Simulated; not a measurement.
# linear Te chain: one bond drawn out, part 2 of 4

How fast does the current decay across a gap in a linear Te chain?

DFT RPBE, plane waves, PAW; relaxation of a chain's period (the session's first sound run).

So far. Step 2 (Relaxation of atoms and period): The cell's length comes to 2.771 Å with no moment.

### Step 3. The perfect wire

This step: DFT RPBE, plane waves, PAW; channels and complex bands of a perfect chain.

At the relaxed period the Bloch states of the perfect chain are found at each energy: those that move forward count the open channels, and those that decay describe how a disturbance dies away inside the wire itself. An energy step of 0.035 eV is under the 0.039 eV that the program asks for its thermal average at 300 K.

The input, input.yaml:

```yaml
crystal:
  lattice:
    - [7.5, 0.0, 0.0]
    - [0.0, 7.5, 0.0]
    - [0.0, 0.0, 2.7712816211]
  atoms:
    - { symbol: Te, position: [0.5, 0.5, 0.0] }
kpoints:
  mp_grid: { grid: [1, 1, 29] }
scf:
  occupations: { method: fermi_dirac, width: 0.05 }
hamiltonian:
  xc: rpbe
output:
  transmission:
    e_range: [-2, 2]
    de: 0.035
    kmesh: [1, 1]
    reduced_basis: true
    leads: [[0, 0]]
```

The run is started by

```
> dft run input.yaml --threads 4 --pin off --max-ram 8192MiB --backend cpu --events-out ev --progress --plain --runs-dir out
```

Numbers of over 12 decimals in the logs are rounded to 6 here.

The log of the run:

```text
[...]
Crystal: 1 atoms, lattice volume = 155.885 Å³
Basis set: ecut = 420 eV, 3089 PW (Γ)
Bands: 12, of which v1, the nominal top of the filled ones, is band 8 counted from 1 (7 counted from 0)
Symmetry: 16 space group operations
[...]
k-points: 15 of 29
[...]
SCF iter   1: F=—  HF=-6988.351115 eV  |F-HF|=—  |Δ(HF+E_count)|=         —  Δρ=1.51e-3  dr2=1.30e-2  ethr=1.77e-3  ⟨swp⟩=6.5  Hψ=1296  notcnv=0
[...]
SCF iter   6: F=-6988.347898 eV  HF=-6988.347898 eV  |F-HF|=1.08e-9  |Δ(HF+E_count)|=   1.24e-7  Δρ=2.03e-6  dr2=6.18e-9  ethr=6.25e-10  ⟨swp⟩=5.5  Hψ=757  notcnv=0
SCF 1 converged in 6 iterations: F = -6988.347898 eV  dr2 = 6.18e-9
[...]
transmission: 4 of 24 steps passed
transmission: 8 of 24 steps passed
[...]
transmission: 24 of 24 steps passed
SCF converged after 6 iterations
Free energy (F): -6988.347898 eV
[...]
Internal energy: -6988.337947 eV  (E = F + TS)
E sigma→0 (E₀):  -6988.342922 eV
Entropy (-TS):   -0.009951 eV (-9.951 meV/atom)
Fermi energy:    -2.154873 eV
[...]
--- Band table (eV; the first three rows and the last of 15) ---
  k-point 0: bands = [... 4 lower, -38.7892, -14.2881, -4.5351, -4.5351, 1.2797, 2.7724, 3.9656, 4.5351]
  k-point 1: bands = [... 4 lower, -38.7892, -14.2649, -4.5120, -4.5120, 1.3020, 2.7952, 3.9878, 4.3695]
  k-point 2: bands = [... 4 lower, -38.7889, -14.1954, -4.4432, -4.4432, 1.3681, 2.8636, 3.5969, 4.0546]
  k-point 14: bands = [... 4 lower, -38.7817, -10.4388, -7.3005, -1.4827, -1.4827, 3.9744, 3.9744, 5.7893]
--- Transmission ---
  basis      : 497 plane waves across, 4 finite elements along
  points     : 1, standing for a mesh of 1 x 1
  filling    : by the input's occupations and mesh, since the crystals that have channels conduct as metals do. If one of these is a semiconductor, that mesh has misplaced its level
  energies   : 115 from -2.000000 to 1.990000 eV about the Fermi level, 0.035000 eV apart; the leads are filled to 0.000000 eV, and channels, transmission and decay are at -0.005000 eV
  crystal 0  : Te1, at the sites [0, 0], period 2.7713 Å: whole cells are its period
    offset         : up to 0.0000 Å between an atom of the period and one for which it stands
    filled         : 16.0 meV over the level at which it is neutral
    channels       : 3.000000e0 a spin
    conductance    : 4.1323e14 S/m² at 300 K; may be off by some 0.0 % by where its bands' edges are placed, 0.0 % from the distance to neutral
```

It took 7.2 s on 4 threads of Intel Xeon 6975P-C (Granite Rapids), shared host; peak memory 0.52 GiB.

In the SCF lines HF is the Harris–Foulkes energy and dr2 the Hartree energy of the density residual, in eV; the loop may stop once dr2 is under the threshold and the program's other checks hold. Hψ counts applications of the Hamiltonian.

This step gave:

* energy at zero smearing: -6988.3429 eV
* channels at the energy nearest the Fermi level, one spin: 3
* conductance of the lead as this run defines it: 3.000 G₀
* band gap: 0 eV

The open channels of the lead, one spin by energy, zero at the Fermi level:

energy (eV), open channels of the lead, one spin and a bar from the least value:
```
   -2.000       3.00 ##############################
   -1.790       3.00 ##############################
   -1.615       3.00 ##############################
   -1.405       3.00 ##############################
   -1.195       3.00 ##############################
   -0.985       3.00 ##############################
   -0.810       3.00 ##############################
   -0.600       3.00 ##############################
   -0.390       3.00 ##############################
   -0.215       3.00 ##############################
   -0.005       3.00 ##############################
    0.205       3.00 ##############################
    0.415       3.00 ##############################
    0.590       3.00 ##############################
    0.800       1.00 
    1.010       1.00 
    1.185       1.00 
    1.395       1.00 
    1.605       1.00 
    1.815       1.00
```

The slowest values at each energy, most degenerate partners merged, listed up to 1.5 1/Å. The Im kz of the slowest decaying states by energy, zero at the Fermi level:

```csv
energy (eV),decay 1 (Å⁻¹),decay 2 (Å⁻¹),decay 3 (Å⁻¹),decay 4 (Å⁻¹)
-2.000,1.21,1.36,1.49,1.49
-1.790,1.18,1.34,1.47,1.47
-1.615,1.16,1.32,1.45,1.45
-1.405,1.14,1.30,1.43,1.44
-1.195,1.11,1.28,1.41,1.42
-0.985,1.09,1.26,1.39,1.40
-0.810,1.07,1.24,1.38,1.38
-0.600,1.04,1.22,1.36,1.36
-0.390,1.01,1.19,1.33,1.34
-0.215,0.989,1.17,1.32,1.33
-0.005,0.960,1.15,1.29,1.31
0.205,0.931,1.12,1.27,1.29
0.415,0.900,1.10,1.25,1.27
0.590,0.873,1.08,1.23,1.25
0.800,0.0965,0.841,1.05,1.21
1.010,0.159,0.806,1.02,1.18
1.185,0.192,0.777,1.00,1.16
1.395,0.222,0.740,0.972,1.14
1.605,0.244,0.701,0.943,1.11
1.815,0.262,0.659,0.913,1.09
```

By hand: the program gives 4.1323 × 10^14 S/m² over the cell's cross-section of 56.25 Å² = 5.625 × 10^-19 m², so one cell conducts 2.324 × 10^-4 S. Divided by G0 = 2e²/h = 7.748 × 10^-5 S this is 3.00 G0, a resistance of 4.30 kΩ.

At the computed energy nearest the Fermi level there are 3 channels a spin, and the thermal average gives 3.00 G₀.

### Step 4. Transmission, stretch of the bond -0.2 Å

This step: DFT RPBE, plane waves, PAW; transmission of a junction in a chain.

System of this step: linear Te chain. The cell holds 12 atoms: 12 Te. Its edges and angles: a = 7.500 Å, b = 7.500 Å, c = 33.055 Å, α = 90.0°, β = 90.0°, γ = 90.0°. Vacuum lies along a and b. The structure's axis is c.

The cell is now read as a scatterer between two semi-infinite leads, named by two sites one period apart. The scattering states in its self-consistent potential are matched to the leads' states at each energy. One point across is taken, as for a wire in vacuum.

The input, input.yaml:

```yaml
crystal:
  lattice:
    - [7.5, 0.0, 0.0]
    - [0.0, 7.5, 0.0]
    - [0.0, 0.0, 33.0553794528]
  atoms:
    - { symbol: Te, position: [0.5, 0.5, 0.0] }
    - { symbol: Te, position: [0.5, 0.5, 0.083837538] }
    - { symbol: Te, position: [0.5, 0.5, 0.167675075] }
    - { symbol: Te, position: [0.5, 0.5, 0.251512613] }
    - { symbol: Te, position: [0.5, 0.5, 0.335350151] }
    - { symbol: Te, position: [0.5, 0.5, 0.419187689] }
    - { symbol: Te, position: [0.5, 0.5, 0.496974774] }
    - { symbol: Te, position: [0.5, 0.5, 0.580812311] }
    - { symbol: Te, position: [0.5, 0.5, 0.664649849] }
    - { symbol: Te, position: [0.5, 0.5, 0.748487387] }
    - { symbol: Te, position: [0.5, 0.5, 0.832324925] }
    - { symbol: Te, position: [0.5, 0.5, 0.916162462] }
kpoints:
  mp_grid: { grid: [1, 1, 4] }
scf:
  occupations: { method: fermi_dirac, width: 0.05 }
hamiltonian:
  xc: rpbe
output:
  transmission:
    e_range: [-2, 2]
    de: 0.035
    kmesh: [1, 1]
    reduced_basis: true
    leads: [[11, 0]]
  dos: { projected: true, e_range: [-4, 3] }
  write_potential: true
  write_density: true
  volumetric_format: npy
```

The log of the run:

```text
[...]
Crystal: 12 atoms, lattice volume = 1859.365 Å³
Basis set: ecut = 420 eV, 36375 PW (Γ)
Bands: 116, of which v1, the nominal top of the filled ones, is band 96 counted from 1 (95 counted from 0)
Symmetry: 16 space group operations
[...]
k-points: 3 of 4
[...]
SCF iter   1: F=—  HF=-83860.016492 eV  |F-HF|=—  |Δ(HF+E_count)|=         —  Δρ=1.57e-3  dr2=2.11e-1  ethr=1.77e-3  ⟨swp⟩=6.0  Hψ=1293  notcnv=0  defer=2
[...]
SCF iter   8: F=-83859.973470 eV  HF=-83859.973470 eV  |F-HF|=4.64e-9  |Δ(HF+E_count)|=   4.78e-8  Δρ=8.00e-7  dr2=1.22e-8  ethr=5.21e-11  ⟨swp⟩=13.7  Hψ=1071  notcnv=0
SCF 1 converged in 8 iterations: F = -83859.973470 eV  dr2 = 1.22e-8
[...]
transmission: 42 of 252 steps passed
transmission: 84 of 252 steps passed
[...]
transmission: 252 of 252 steps passed
WARN: The output density's exchange-correlation potential varies sharply where the density is thin. Do not read a vacuum level from v_tot or v_xc, or from such a field of the output density. On a cell that repeats whose density bears no net charge and no dipole along the vacuum's axis use v_es (v_loc + v_h of the components); under efield.dipole_correction with no amplitude use v_es + v_field, which holds any externa [...]
SCF converged after 8 iterations
Free energy (F): -83859.973470 eV
[...]
Internal energy: -83859.880990 eV  (E = F + TS)
E sigma→0 (E₀):  -83859.927230 eV
Entropy (-TS):   -0.092480 eV (-7.707 meV/atom)
Fermi energy:    -2.112140 eV
[...]
--- Band table (eV) ---
  k-point 0: bands = [... 92 lower, -2.5911, -2.5444, -2.5444, -1.9928, -1.8463, -1.7938, -1.7938, -1.7619, ... 16 higher]
  k-point 1: bands = [... 92 lower, -2.7762, -2.5523, -2.3579, -2.3579, -1.9573, -1.9573, -1.6238, -1.6238, ... 16 higher]
  k-point 2: bands = [... 92 lower, -2.9529, -2.9529, -2.1665, -2.1665, -2.1395, -2.1395, -1.5194, -1.5194, ... 16 higher]
--- Transmission ---
  basis      : 497 plane waves across, 42 finite elements along
  points     : 1, standing for a mesh of 1 x 1
[...]
crystal 0  : Te1, at the sites [11, 0], period 2.7713 Å, over 33.26 Å; its Hamiltonian steps by up to 15.0 meV
[...]
filled         : 2.3 meV over the level at which it is neutral
    channels       : 3.000000e0 a spin
[...]
junction   : crystal 0 to crystal 0, -0.69 to 29.60 Å
    transmission   : 2.947162e0 a spin
    error estimate : 5.914625e-4 a spin from the reduction of the transverse basis, at the most 2.620322e-3 at 0.695000 eV
    conductance    : 4.0591e14 S/m² at 300 K (4.0591e14 on every other energy)
    error estimate : 0.0 % from the energy spacing and 0.0 % from band edges of the leads and from resonances (wavevectors taken as independent; lower de), 0.0 % from the reduction of the transverse basis, 0.0 % from the steps of its leads' Hamiltonians or their offsets (lay more layers), 0.0 % from the distance to neutral
    resistance     : 4.3676e-5 Ω µm² beyond half of each lead's own
```

Elapsed: 32 s, on 4 threads; peak memory 3.2 GiB.

Numbers from this step:

| Item | Value |
| --- | --- |
| energy at zero smearing | -83859.9272 eV |
| transmission at the energy nearest the Fermi level, one spin | 2.947 |
| step of the lead's Hamiltonian | 15 meV |
| conductance of the junction | 2.947 G₀ |

Table of transmission, one spin by energy, zero at the Fermi level:

```
energy (eV)  transmission, one spin
     -2.000                    2.41
     -1.895                    2.59
     -1.790                    2.69
     -1.685                    2.74
     -1.615                    2.76
     -1.510                    2.78
     -1.405                    2.80
     -1.300                    2.82
     -1.195                    2.84
     -1.090                    2.85
     -0.985                    2.86
     -0.915                    2.87
     -0.810                    2.88
     -0.705                    2.88
     -0.600                    2.89
     -0.495                    2.90
     -0.390                    2.92
     -0.285                    2.93
     -0.215                    2.94
     -0.110                    2.94
     -0.005                    2.95
      0.030                    2.95
      0.100                    2.95
      0.205                    2.94
      0.310                    2.93
      0.415                    2.91
      0.485                    2.89
      0.590                    2.85
      0.695                    2.55
      0.800                   0.967
      0.905                   0.967
      1.010                   0.966
      1.115                   0.966
      1.185                   0.966
      1.290                   0.966
      1.395                   0.965
      1.500                   0.965
      1.605                   0.965
      1.710                   0.964
      1.815                   0.964
      1.885                   0.963
```

Table of open channels of the lead, one spin by energy, zero at the Fermi level:

energy (eV), open channels of the lead, one spin and a bar from the least value:
```
   -2.000       3.00 ##############################
   -1.790       3.00 ##############################
   -1.615       3.00 ##############################
   -1.405       3.00 ##############################
   -1.195       3.00 ##############################
   -0.985       3.00 ##############################
   -0.810       3.00 ##############################
   -0.600       3.00 ##############################
   -0.390       3.00 ##############################
   -0.215       3.00 ##############################
   -0.005       3.00 ##############################
    0.205       3.00 ##############################
    0.415       3.00 ##############################
    0.590       3.00 ##############################
    0.800       1.00 
    1.010       1.00 
    1.185       1.00 
    1.395       1.00 
    1.605       1.00 
    1.815       1.00
```

Projected DOS an atom over height of the atomic layer and energy from the Fermi level. Layers: Te Te Te Te Te Te Te Te Te Te Te Te (hydrogen named only where alone); broadened by a Gaussian of 0.15 eV, since few k-points sample the long cell.

Values in states/eV, 22 rows by 12 columns, each cell a mean:
```
0.11 0.08 0.13 0.06 0.13 0.08 0.08 0.13 0.06 0.13 0.08 0.11
0.18 0.13 0.21 0.12 0.21 0.15 0.15 0.21 0.12 0.21 0.13 0.18
0.57 0.55 0.62 0.62 0.73 0.72 0.72 0.73 0.62 0.62 0.55 0.57
1.44 1.37 1.33 1.35 1.45 1.52 1.52 1.45 1.35 1.33 1.37 1.44
1.34 1.33 1.29 1.18 1.12 1.13 1.13 1.12 1.18 1.29 1.33 1.34
0.97 1.10 1.20 1.07 0.92 0.93 0.93 0.92 1.07 1.20 1.10 0.97
1.02 0.82 0.96 1.09 0.87 0.81 0.81 0.87 1.09 0.96 0.82 1.02
0.99 0.83 0.88 1.07 0.85 0.80 0.80 0.85 1.07 0.88 0.83 0.99
0.92 1.20 0.81 1.07 1.07 0.80 0.80 1.07 1.07 0.81 1.20 0.92
0.92 0.93 0.97 0.82 1.10 0.70 0.70 1.10 0.82 0.97 0.93 0.92
1.09 0.97 1.21 0.87 1.28 0.79 0.79 1.28 0.87 1.21 0.97 1.09
1.12 1.01 1.22 0.88 1.37 0.75 0.75 1.37 0.88 1.22 1.01 1.12
1.24 1.48 1.13 1.30 1.64 0.83 0.83 1.64 1.30 1.13 1.48 1.24
1.57 1.49 1.24 1.92 1.68 0.77 0.77 1.68 1.92 1.24 1.49 1.57
2.10 2.15 2.47 2.45 1.48 0.81 0.81 1.48 2.45 2.47 2.15 2.10
2.03 2.10 2.05 1.53 1.10 2.11 2.11 1.10 1.53 2.05 2.10 2.03
0.55 0.49 0.47 0.54 1.08 3.31 3.31 1.08 0.54 0.47 0.49 0.55
0.24 0.17 0.19 0.29 0.41 0.86 0.86 0.41 0.29 0.19 0.17 0.24
0.18 0.11 0.12 0.19 0.18 0.12 0.12 0.18 0.19 0.12 0.11 0.18
0.11 0.15 0.16 0.13 0.11 0.13 0.13 0.11 0.13 0.16 0.15 0.11
0.14 0.23 0.25 0.17 0.14 0.18 0.18 0.14 0.17 0.25 0.23 0.14
0.16 0.23 0.27 0.23 0.18 0.17 0.17 0.18 0.23 0.27 0.23 0.16
```
Columns: height of the atomic layer (Å) from 5.5e-9 to 30.3; rows upwards: energy from the Fermi level (eV) from -3.98 to 1.47.

By hand: the program gives 4.0591 × 10^14 S/m² over the cell's cross-section of 56.25 Å² = 5.625 × 10^-19 m², so one cell conducts 2.283 × 10^-4 S. Divided by G0 = 2e²/h = 7.748 × 10^-5 S this is 2.95 G0, a resistance of 4.38 kΩ.

The conductance is 2.95 G₀, with 3 channels a spin open in the lead. The lead's Hamiltonian steps by 15.0 meV, which the program lets pass, though it counts in the error estimate.

### Step 5. Transmission, stretch of the bond 0.3 Å

The bond is now opened by 0.3 Å, the other bonds kept.

The cell differs from the one that the last finished run ended in (c 33.055 → 33.555 Å).

input.yaml, the sections that differ from step 4:

```yaml
crystal:
  lattice:
    - [7.5, 0.0, 0.0]
    - [0.0, 7.5, 0.0]
    - [0.0, 0.0, 33.5553794528]
  atoms:
    - { symbol: Te, position: [0.5, 0.5, 0.0] }
    - { symbol: Te, position: [0.5, 0.5, 0.082588296] }
    - { symbol: Te, position: [0.5, 0.5, 0.165176593] }
    - { symbol: Te, position: [0.5, 0.5, 0.247764889] }
    - { symbol: Te, position: [0.5, 0.5, 0.330353185] }
    - { symbol: Te, position: [0.5, 0.5, 0.412941482] }
    - { symbol: Te, position: [0.5, 0.5, 0.504470222] }
    - { symbol: Te, position: [0.5, 0.5, 0.587058518] }
    - { symbol: Te, position: [0.5, 0.5, 0.669646815] }
    - { symbol: Te, position: [0.5, 0.5, 0.752235111] }
    - { symbol: Te, position: [0.5, 0.5, 0.834823407] }
    - { symbol: Te, position: [0.5, 0.5, 0.917411704] }
# kpoints, scf, hamiltonian, output: as in step 4
```

The log of the run:

```text
[...]
Crystal: 12 atoms, lattice volume = 1887.490 Å³
Basis set: ecut = 420 eV, 36929 PW (Γ)
Bands: 116, of which v1, the nominal top of the filled ones, is band 96 counted from 1 (95 counted from 0)
Symmetry: 16 space group operations
[...]
k-points: 3 of 4
[...]
SCF iter   1: F=—  HF=-83860.063234 eV  |F-HF|=—  |Δ(HF+E_count)|=         —  Δρ=1.81e-3  dr2=2.88e-1  ethr=1.77e-3  ⟨swp⟩=6.0  Hψ=1283  notcnv=0  defer=1
[...]
SCF iter   8: F=-83860.011988 eV  HF=-83860.011988 eV  |F-HF|=1.41e-9  |Δ(HF+E_count)|=   5.14e-8  Δρ=1.11e-6  dr2=3.90e-8  ethr=5.21e-11  ⟨swp⟩=12.3  Hψ=1111  notcnv=0
SCF 1 converged in 8 iterations: F = -83860.011988 eV  dr2 = 3.90e-8
[...]
transmission: 42 of 252 steps passed
transmission: 84 of 252 steps passed
[...]
transmission: 252 of 252 steps passed
[...]
SCF converged after 8 iterations
Free energy (F): -83860.011988 eV
[...]
Internal energy: -83859.902340 eV  (E = F + TS)
E sigma→0 (E₀):  -83859.957164 eV
Entropy (-TS):   -0.109647 eV (-9.137 meV/atom)
Fermi energy:    -2.215091 eV
[...]
--- Band table (eV) ---
  k-point 0: bands = [... 92 lower, -2.6641, -2.5813, -2.5813, -2.2171, -2.0001, -1.9162, -1.9162, -1.8590, ... 16 higher]
  k-point 1: bands = [... 92 lower, -2.8181, -2.7158, -2.4250, -2.4250, -2.0542, -2.0542, -1.7453, -1.7453, ... 16 higher]
  k-point 2: bands = [... 92 lower, -2.9617, -2.9617, -2.2592, -2.2592, -2.2112, -2.2112, -1.6595, -1.6595, ... 16 higher]
--- Transmission ---
  basis      : 497 plane waves across, 42 finite elements along
  points     : 1, standing for a mesh of 1 x 1
[...]
filled         : 16.9 meV over the level at which it is neutral
    channels       : 3.000000e0 a spin
[...]
junction   : crystal 0 to crystal 0, -0.69 to 30.10 Å
    transmission   : 2.845966e0 a spin
[...]
conductance    : 3.9184e14 S/m² at 300 K (3.9184e14 on every other energy)
[...]
resistance     : 1.3213e-4 Ω µm² beyond half of each lead's own
```

The job ended after 40 s (4 threads; peak memory 3.3 GiB).

Numbers from this step:

- energy at zero smearing: -83859.9572 eV
- transmission at the energy nearest the Fermi level, one spin: 2.846
- step of the lead's Hamiltonian: 27.4 meV
- conductance of the junction: 2.845 G₀

The transmission, one spin by energy, zero at the Fermi level:

```csv
energy (eV),"transmission, one spin"
-2.000,1.41
-1.790,1.78
-1.615,2.05
-1.405,2.24
-1.195,2.39
-0.985,2.52
-0.810,2.58
-0.600,2.64
-0.390,2.72
-0.215,2.79
-0.005,2.85
0.065,2.85
0.205,2.83
0.415,2.69
0.590,2.56
0.800,0.926
1.010,0.926
1.185,0.926
1.395,0.926
1.605,0.925
1.815,0.925
```

Projected DOS an atom over height of the atomic layer and energy from the Fermi level. Layers: Te Te Te Te Te Te Te Te Te Te Te Te (hydrogen named only where alone); broadened by a Gaussian of 0.15 eV, since few k-points sample the long cell.

Values in states/eV, 22 rows by 12 columns, each cell a mean:
```
0.07 0.08 0.07 0.07 0.09 0.09 0.07 0.07 0.08 0.07 0.08 0.08
0.17 0.09 0.19 0.08 0.17 0.17 0.08 0.19 0.09 0.17 0.13 0.13
0.66 0.56 0.58 0.43 0.48 0.48 0.43 0.58 0.56 0.66 0.62 0.62
1.56 1.59 1.54 1.34 1.25 1.25 1.34 1.54 1.59 1.56 1.44 1.44
1.20 1.28 1.41 1.47 1.43 1.43 1.47 1.41 1.28 1.20 1.17 1.17
0.98 0.82 1.00 1.26 1.32 1.32 1.26 1.00 0.82 0.98 1.17 1.17
1.15 0.94 0.73 1.02 1.28 1.28 1.02 0.73 0.94 1.15 0.83 0.83
0.94 1.04 0.76 0.88 1.25 1.25 0.88 0.76 1.04 0.94 0.88 0.88
0.77 1.23 1.00 0.78 1.45 1.45 0.78 1.00 1.23 0.77 1.14 1.14
1.05 0.74 1.24 0.55 1.39 1.39 0.55 1.24 0.74 1.05 0.90 0.90
1.19 0.78 1.35 0.64 1.53 1.53 0.64 1.35 0.78 1.19 0.98 0.98
1.03 1.12 1.17 0.86 1.57 1.57 0.86 1.17 1.12 1.03 1.11 1.11
1.08 1.81 0.87 1.47 1.77 1.77 1.47 0.87 1.81 1.08 1.40 1.40
1.79 1.46 1.06 2.16 1.57 1.57 2.16 1.06 1.46 1.79 1.43 1.43
2.06 1.97 2.70 2.84 1.28 1.28 2.84 2.70 1.97 2.06 2.36 2.36
1.95 2.02 2.15 1.67 0.62 0.62 1.67 2.15 2.02 1.95 1.94 1.94
0.55 0.49 0.41 0.36 0.25 0.25 0.36 0.41 0.49 0.55 0.50 0.50
0.25 0.22 0.13 0.18 0.26 0.26 0.18 0.13 0.22 0.25 0.16 0.16
0.15 0.13 0.08 0.11 0.17 0.17 0.11 0.08 0.13 0.15 0.09 0.09
0.11 0.09 0.16 0.19 0.13 0.13 0.19 0.16 0.09 0.11 0.18 0.18
0.18 0.14 0.24 0.30 0.26 0.26 0.30 0.24 0.14 0.18 0.30 0.30
0.21 0.14 0.21 0.32 0.36 0.36 0.32 0.21 0.14 0.21 0.34 0.34
```
Columns: height of the atomic layer (Å) from 2.77 to 33.6 (not evenly spaced); rows upwards: energy from the Fermi level (eV) from -3.98 to 1.47.

The conductance is 2.84 G₀, with 3 channels a spin open in the lead. The conductance is 0.97 times that of the last run that gave one. The lead's Hamiltonian steps by 27.4 meV, which the program calls too much for a lead.

(Continued in part 3 of 4.)

[Logs are printed without paths, hosts, clocks, repeated set-up lines and the standing remarks that a program may print on its own settings, such as how far it seeks lower states.]

[Hosts, paths, dates, database ids (printed as entryN), source tags and the programs' standing remarks are cut or masked in the printed files.]
